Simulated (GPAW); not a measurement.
## Collinear magnetic orders of Fe2 V8 Fe2 001 with GPAW

Does Fe2 V8 Fe2 001 prefer parallel or opposed moments, or none?

Program: GPAW 26.7.0. Level of theory: PBE; plane waves with GPAW's PAW setups, scalar-relativistic. Results are calculated unless marked as measured.

## 1. The starting structure

The cell holds 12 atoms: 4 Fe and 8 V. Its edges and angles: a = 3.024 Å, b = 3.024 Å, c = 27.970 Å, α = 90.0°, β = 90.0°, γ = 90.0°. ideal sites on the substrate's mesh, layer spacings from atomic volumes, unrelaxed, 12 A of vacuum. Vacuum lies along c.

## 2. Start 1: ferro ++++

Parallel moments need no larger cell; this start tests for a ferromagnetic state only.

Input file order1.py:

```python
import json
import numpy as np
from ase import Atoms
from ase.parallel import paropen, parprint
from gpaw import GPAW

atoms = Atoms(['Fe', 'Fe', 'V', 'V', 'V', 'V', 'V', 'V', 'V', 'V', 'Fe', 'Fe'],
    cell=[[3.024, 0.0, 0.0],
         [0.0, 3.024, 0.0],
         [0.0, 0.0, 27.9701]],
    scaled_positions=[[0.0, 0.0, 0.214515],
         [0.5, 0.5, 0.260649],
         [0.0, 0.0, 0.310752],
         [0.5, 0.5, 0.364823],
         [0.0, 0.0, 0.418894],
         [0.5, 0.5, 0.472965],
         [0.0, 0.0, 0.527035],
         [0.5, 0.5, 0.581106],
         [0.0, 0.0, 0.635177],
         [0.5, 0.5, 0.689248],
         [0.0, 0.0, 0.739351],
         [0.5, 0.5, 0.785485]],
    pbc=True,
    magmoms=[2.6, 2.6, 0.0, 0.0, 0.0, 0.0, 0.0, 0.0, 0.0, 0.0, 2.6, 2.6])
atoms.calc = GPAW(mode={'name': 'pw', 'ecut': 450},
    xc='PBE',
    kpts={'size': (20, 20, 1), 'gamma': True},
    occupations={'name': 'fermi-dirac', 'width': 0.05},
    convergence={'density': 1e-05, 'energy': 1e-05},
    maxiter=250,
    mixer={'name': 'pulay', 'beta': 0.03, 'nmaxold': 8, 'weight': 100},
    symmetry={'tolerance': 1e-4},
    txt='order1.txt')
e = atoms.get_potential_energy(force_consistent=True)
res = {'free_energy': e, 'energy_sigma0': atoms.get_potential_energy(), 'fermi_energy': atoms.calc.get_fermi_level()}
res['moments'] = atoms.get_magnetic_moments().tolist()
res['total'] = atoms.get_magnetic_moment()
parprint('site moments (muB):', np.round(res['moments'], 3))
parprint(f"total moment: {res['total']:.3f} muB")
parprint(f'free energy: {e:.6f} eV')
atoms.calc.write('order1.gpw')
with paropen('results.json', 'w') as f:
    json.dump(res, f)
```

Run with:

```console
OMP_NUM_THREADS=1 mpirun -n 8 gpaw python order1.py > order1.log
```

Numbers of over 12 decimals in the logs are rounded to 6 here.

The log of the run:

```text
site moments (muB): [ 2.942  1.971 -0.468 -0.013  0.011 -0.034 -0.034  0.011 -0.013 -0.468
  1.971  2.942]
total moment: 8.850 muB
free energy: -101.619936 eV

--- order1.txt ---
Input parameters:
  mode=PW(ecut=450),
  convergence={'density': 1e-05, 'energy': 1e-05},
  kpts=MonkhorstPack(size=(20, 20, 1), gamma=True),
  maxiter=250,
  mixer=Pulay(name='pulay', nmaxold=8, beta=0.03, weight=100, sigma=0.015, g_ss=None),
  occupations=Occupations(name='fermi-dirac', width=0.05),
  symmetry=Symmetry(tolerance=0.0001),
  xc=XC(name='PBE')

Diagonalizing LCAO Hamiltonian
Converting LCAO to pw mode
   .------.
  /|      |
 * |      |
 | |      |
 | |      |
 | |      |
 | |      |
 | |      |
 | | Fe   |
 | |      |
 | |      |
 Fe|      |
 | | V    |
 | |      |
 V |      |
 | | V    |
 | |      |
 | |      |
 V |      |
 | | V    |
 | |      |
 | |      |
 V |      |
 | | V    |
 | |      |
 V |      |
 | | Fe   |
 | |      |
 | |      |
 Fe|      |
 | |      |
 | |      |
 | |      |
 | |      |
 | .------.
 |/      /
 *------*

Atoms  # Å, Bohr magnetons
|    | symbol |        x |        y |         z |    initial magnetic moments |
|----|--------|----------|----------|-----------|-----------------------------|
|  0 |     Fe | 0.000000 | 0.000000 |  6.000006 | ( 0.0000,  0.0000,  2.6000) |
|  1 |     Fe | 1.512000 | 1.512000 |  7.290379 | ( 0.0000,  0.0000,  2.6000) |
|  2 |      V | 0.000000 | 0.000000 |  8.691765 | ( 0.0000,  0.0000,  0.0000) |
|  3 |      V | 1.512000 | 1.512000 | 10.204136 | ( 0.0000,  0.0000,  0.0000) |
|  4 |      V | 0.000000 | 0.000000 | 11.716507 | ( 0.0000,  0.0000,  0.0000) |
|  5 |      V | 1.512000 | 1.512000 | 13.228878 | ( 0.0000,  0.0000,  0.0000) |
|  6 |      V | 0.000000 | 0.000000 | 14.741222 | ( 0.0000,  0.0000,  0.0000) |
|  7 |      V | 1.512000 | 1.512000 | 16.253593 | ( 0.0000,  0.0000,  0.0000) |
|  8 |      V | 0.000000 | 0.000000 | 17.765964 | ( 0.0000,  0.0000,  0.0000) |
|  9 |      V | 1.512000 | 1.512000 | 19.278335 | ( 0.0000,  0.0000,  0.0000) |
| 10 |     Fe | 0.000000 | 0.000000 | 20.679721 | ( 0.0000,  0.0000,  2.6000) |
| 11 |     Fe | 1.512000 | 1.512000 | 21.970094 | ( 0.0000,  0.0000,  2.6000) |

Unit cell  # Å
| periodic |        x |        y |         z |   lengths |    angles |
|----------|----------|----------|-----------|-----------|-----------|
|      yes | 3.024000 | 0.000000 |  0.000000 |  3.024000 | 90.000000 |
|      yes | 0.000000 | 3.024000 |  0.000000 |  3.024000 | 90.000000 |
|      yes | 0.000000 | 0.000000 | 27.970100 | 27.970100 | 90.000000 |

Number of symmetries: 8

BZ-sampling:
  Number of BZ points: 400
  Number of IBZ points: 66

  Monkhorst-Pack size: [20, 20, 1]
  Monkhorst-Pack shift: [0.025, 0.025, 0.0]

K-points  # in reciprocal-cell coordinates
|     |                                coordinates |     weight |
|-----|--------------------------------------------|------------|
|   0 | ( -0.00000000,  -0.00000000,   0.00000000) | 0.00250000 |
|   1 | (  0.05000000,  -0.00000000,   0.00000000) | 0.01000000 |
|   2 | (  0.05000000,   0.05000000,   0.00000000) | 0.01000000 |
|   3 | (  0.10000000,  -0.00000000,   0.00000000) | 0.01000000 |
|   4 | (  0.10000000,   0.05000000,   0.00000000) | 0.02000000 |
|   5 | (  0.10000000,   0.10000000,   0.00000000) | 0.01000000 |
|   6 | (  0.15000000,  -0.00000000,   0.00000000) | 0.01000000 |
|   7 | (  0.15000000,   0.05000000,   0.00000000) | 0.02000000 |
|   8 | (  0.15000000,   0.10000000,   0.00000000) | 0.02000000 |
|   9 | (  0.15000000,   0.15000000,   0.00000000) | 0.01000000 |
| ... |                                            |            |
|  65 | (  0.50000000,   0.50000000,   0.00000000) | 0.00250000 |

Plane wave coefficients: 5616
Cutoff: 450.000000 eV

Spin-components: 2 (collinear spins)
Bands:           92
Projectors:      72
Spin-degeneracy: 1
Datatype:        complex128

Parallelization:
  kpt:    8
  domain: 1
  band:   1

Density:
  Valence electrons: 136.0
  Components: 2
  Grid points: [ 15  15 140]
  Charge: 0.0  # |e|

Potential:
  Grid points: [ 15  15 140]

species:
  Fe:
    name:    Iron
    Z:       26.0
    valence: 8
    core:    18
    charge:  0.0  # [|e|]
    compensation charges:
      type: gauss
      rc: 0.33  # [Å]
      lmax: 2
    cutoffs:
      filter: 2.06  # [Å]
      core: 2.67  # [Å]
    projectors
    | kind |    occ | energy [eV] | rcut [Å] |
    |------|--------|-------------|----------|
    |   4s |  2.000 |      -5.291 |    1.164 |
    |   4p |  0.000 |      -1.326 |    1.058 |
    |   3d |  6.000 |      -7.505 |    1.058 |
    |    s |        |      21.920 |    1.164 |
    |    p |        |      25.885 |    1.058 |
    |    d |        |      19.706 |    1.058 |

    Using partial waves for Fe as LCAO basis

  V:
    name:    Vanadium
    Z:       23.0
    valence: 13
    core:    10
    charge:  0.0  # [|e|]
    compensation charges:
      type: gauss
      rc: 0.37  # [Å]
      lmax: 2
    cutoffs:
      filter: 2.14  # [Å]
      core: 0.96  # [Å]
    projectors
    | kind |    occ | energy [eV] | rcut [Å] |
    |------|--------|-------------|----------|
    |   3s |  2.000 |     -70.222 |    1.254 |
    |   4s |  2.000 |      -4.702 |    1.254 |
    |   3p |  6.000 |     -44.043 |    1.281 |
    |   4p |  0.000 |      -1.444 |    1.281 |
    |   3d |  3.000 |      -5.164 |    1.169 |
    |    d |        |      22.047 |    1.169 |

    Using partial waves for V as LCAO basis

Reference energy: -345041.782897  # eV

eigensolver:
  PPCG
  Converge bands: occupied
  niter=2

density mixing:
  Pulay-Mixer
  Linear mixing parameters: 0.03
  Old densities: 8
  Fourier metric: weight=100, sigma=0.015

occupation numbers:
  Fermi-Dirac:
    width: 0.0500  # eV

poisson solver:
  ecut: 3600.000000  # eV

xc functional:
  name: PBE with 2 nearest neighbor stencil

convergence criteria:
- Maximum integral of absolute [dens]ity change: 1e-05 electrons / valence electron
- Maximum [total energy] change in last 3 cyles: 1e-05 eV / valence electron
- Maximum integral of absolute [eigenst]ate change: 4e-08 eV^2 / valence electron
maximum number of iterations: 250

SCF iterations
|iter     |      energy | eigst |  dens |  magmom |
|---------|-------------|-------|-------|---------|
|iter:   1|       0s | -116.493888 | +0.73 |       | +10.4277|
|iter:   2|      17s | -174.664399 | +0.85 | -0.87 | +10.3887|
|iter:   3|      33s | -105.804020 | -0.04 | -0.48 | +10.3065|
|iter:   4|      49s | -104.677693 | -0.68 | -0.98 | +10.2745|
|iter:   5|      65s | -104.033650 | -1.51 | -1.08 | +10.2479|
|iter:   6|      81s | -103.825917 | -1.79 | -1.10 | +10.2139|
|iter:   7|      97s | -101.720045 | -1.12 | -1.11 | +10.0799|
|iter:   8|     113s | -101.366823 | -1.17 | -1.28 |  +9.9897|
|iter:   9|     129s | -101.195345 | -1.85 | -1.35 |  +9.9497|
|iter:  10|     145s | -101.069843 | -1.85 | -1.46 |  +9.8867|
[... 63 iterations left out ...]
|iter:  74|    1059s | -101.550753c| -7.78c| -4.55 |  +8.8519|
|iter:  75|    1067s | -101.550753c| -7.76c| -4.55 |  +8.8520|
|iter:  76|    1075s | -101.550754c| -7.84c| -4.58 |  +8.8521|
|iter:  77|    1091s | -101.550755c| -7.47c| -4.60 |  +8.8513|
|iter:  78|    1099s | -101.550756c| -7.63c| -4.66 |  +8.8515|
|iter:  79|    1106s | -101.550756c| -8.24c| -4.70 |  +8.8514|
|iter:  80|    1114s | -101.550756c| -8.28c| -4.73 |  +8.8514|
|iter:  81|    1124s | -101.550757c| -7.54c| -4.75 |  +8.8505|
|iter:  82|    1132s | -101.550758c| -7.70c| -4.96 |  +8.8502|
|iter:  83|    1140s | -101.550758c| -7.61c| -5.04c|  +8.8502|

Converged in 83 steps
Energy contributions relative to reference atoms: (reference = -345041.782897)

Energy contributions:
  Kinetic:          -3.522875
  Coulomb:          -2.330952
  Zero:              1.681809
  External:          0.000000
  Xc:              -97.309562
  Entropy:          -0.138356
  Spinorbit:         0.000000
  ----------------------------
  Free energy:    -101.619936
  Extrapolated:   -101.550758

dipole moment: (-44.060050, -44.060050, -0.000550)  # |e|*Ang

Total magnetic moment: (0.000000, 0.000000, 8.850157)

Local magnetic moments
|        x |        y |         z |
|----------|----------|-----------|
| 0.000000 | 0.000000 |  2.942135 |  # Fe   0
| 0.000000 | 0.000000 |  1.970746 |  # Fe   1
| 0.000000 | 0.000000 | -0.468106 |  # V    2
| 0.000000 | 0.000000 | -0.012776 |  # V    3
| 0.000000 | 0.000000 |  0.010855 |  # V    4
| 0.000000 | 0.000000 | -0.034192 |  # V    5
| 0.000000 | 0.000000 | -0.034191 |  # V    6
| 0.000000 | 0.000000 |  0.010858 |  # V    7
| 0.000000 | 0.000000 | -0.012782 |  # V    8
| 0.000000 | 0.000000 | -0.468105 |  # V    9
| 0.000000 | 0.000000 |  1.970741 |  # Fe  10
| 0.000000 | 0.000000 |  2.942133 |  # Fe  11

Fermi level: 4.475
Eigenvalues  # (at kpt = [-0.000, -0.000, 0.000])
| band index |      eig [eV] | occ [0-1] |      eig [eV] | occ [0-1] |
|------------|---------------|-----------|---------------|-----------|
|          0 |       -59.336 |     1.000 |       -59.745 |     1.000 |
|        ... |               |           |               |           |
|         54 |         2.115 |     1.000 |         4.216 |     0.994 |
|         55 |         2.476 |     1.000 |         4.217 |     0.994 |
|         56 |         2.543 |     1.000 |         4.217 |     0.994 |
|         57 |         2.546 |     1.000 |         4.524 |     0.272 |
|         58 |         3.029 |     1.000 |         4.524 |     0.272 |
|         59 |         3.029 |     1.000 |         4.526 |     0.263 |
|         60 |         3.029 |     1.000 |         4.526 |     0.263 |
|         61 |         3.029 |     1.000 |         4.688 |     0.014 |
|         62 |         3.040 |     1.000 |         4.690 |     0.013 |
|         63 |         3.553 |     1.000 |         4.861 |     0.000 |
|         64 |         3.553 |     1.000 |         4.861 |     0.000 |
|         65 |         3.793 |     1.000 |         4.869 |     0.000 |
|         66 |         4.630 |     0.043 |         4.927 |     0.000 |
|         67 |         4.854 |     0.001 |         4.927 |     0.000 |
|         68 |         4.854 |     0.001 |         4.950 |     0.000 |
|        ... |               |           |               |           |
|         91 |         7.054 |     0.000 |         7.055 |     0.000 |

No gap
No difference between direct/indirect transitions
```

Elapsed: 20 min, on 8 MPI ranks of Arm Neoverse V1, shared host; peak memory 3.3 GiB; 2.6 h of CPU time.

Spin moment in the augmentation sphere by atom:

```tsv
atom	spin moment in the augmentation sphere (μB)
Fe1	2.94
Fe2	1.97
V3	-0.47
V4	-0.01
V5	0.01
V6	-0.03
V7	-0.03
V8	0.01
V9	-0.01
V10	-0.47
Fe11	1.97
Fe12	2.94
```

Read from the output:

```yaml
magnetization: 8.850 μB
final_state: ferrimagnetic
```

After 83 cycles the largest moment stands at 2.94 μB.

[end of part 1 of 2]

[Logs and program files are shortened in this print: banners, set-up blocks, solver, clock and traceback lines can be left out without a mark of their own.]

[Logs are printed without paths, hosts, clocks, repeated set-up lines and the standing remarks that a program may print on its own settings, such as how far it seeks lower states.]

[Hosts, paths, dates, database ids (printed as entryN), source tags and the programs' standing remarks are cut or masked in the printed files.]

[Where a cell is said to come from a database of computed structures, the database is the Materials Project.]
